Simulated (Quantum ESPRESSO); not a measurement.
Computed results, one entry a study.

```
! title: SiC (F-43m): cell and dielectric tensors by ph.x
! method: Quantum ESPRESSO plane-wave DFT, PBEsol, GBRV 1.5 PBEsol potentials; DFPT dielectric tensors, Born charges and zone-centre modes of the host (and 1 further level or step)
! program: Quantum ESPRESSO 7.5
! settings of one run: pp set GBRV 1.5 PBEsol, k points 10x10x10 Gamma-centred, cutoff 544.228 eV, 8 bands, potential files C: c_pbesol_v1.2.uspp.F.UPF, Si: si_pbesol_v1.uspp.F.UPF, valence C: 4.0, Si: 4.0 e, potential kinds C: us, Si: us, cell from relaxed with Quantum ESPRESSO at this level in an earlier run
! cost: 2 runs, 26 s in all on 4 MPI ranks of Arm Neoverse V1, shared host (the runs of this entry)
! electronic dielectric constant, mean: 7.08
! static dielectric constant, mean: 10.45
! lowest optical mode: 789 cm⁻¹
! highest optical mode without the long-range field: 789 cm⁻¹
CELL_PARAMETERS angstrom
0.00000 2.17800 2.17800
2.17800 0.00000 2.17800
2.17800 2.17800 0.00000
ATOMIC_POSITIONS crystal
Si 0.00000 0.00000 0.00000
C 0.25000 0.25000 0.25000
```

[Logs are printed without paths, hosts, clocks, repeated set-up lines and the standing remarks that a program may print on its own settings, such as how far it seeks lower states.]

[Hosts, paths, dates, database ids (printed as entryN), source tags and the programs' standing remarks are cut or masked in the printed files.]
